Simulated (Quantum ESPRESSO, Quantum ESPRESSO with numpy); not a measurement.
# Calculated records

```xyz
5
Lattice="5.137 0.000 0.000 0.000 5.137 0.000 0.000 0.000 5.137" Properties=species:S:1:pos:R:3 pbc="T T T" subject="Li3TeCl (invented, antiperovskite type): runs on the way to band edges" method="DFT PBEsol, scalar-relativistic, plane waves, GBRV ultrasoft pseudopotentials" program="Quantum ESPRESSO 7.5 and Quantum ESPRESSO with numpy post-processing" settings_of_one_run="cutoff 45 Ry, 4×4×4 k-mesh, fixed occupations, SCF threshold 1.00e-11 Ry" cost="6 runs, 4.4 min in all on 4 MPI ranks of Arm Neoverse V1, shared host (the runs of this entry)" notes="The structure was built from a prototype and need not be the compound’s stable phase. The structure was built on a prototype and is not known to exist; its stability against other structures was not tested. A zone-centre mode is imaginary: this structure is unstable and would distort." volume_per_atom="27.1 Å³" gap_on_the_k_mesh_of_the_ground_state="3.35 eV" conduction_bottom_less_valence_top_on_the_dense_band_mesh="3.35 eV"
Cl    0.000    0.000    0.000
Te    2.568    2.568    2.568
Li    2.568    2.568    0.000
Li    2.568    0.000    2.568
Li    0.000    2.568    2.568
```

[Launcher and loader lines and one remark on files are left out of these logs.]

[Logs are printed without paths, hosts, clocks, repeated set-up lines and the standing remarks that a program may print on its own settings, such as how far it seeks lower states.]

[Hosts, paths, dates, database ids (printed as entryN), source tags and the programs' standing remarks are cut or masked in the printed files.]
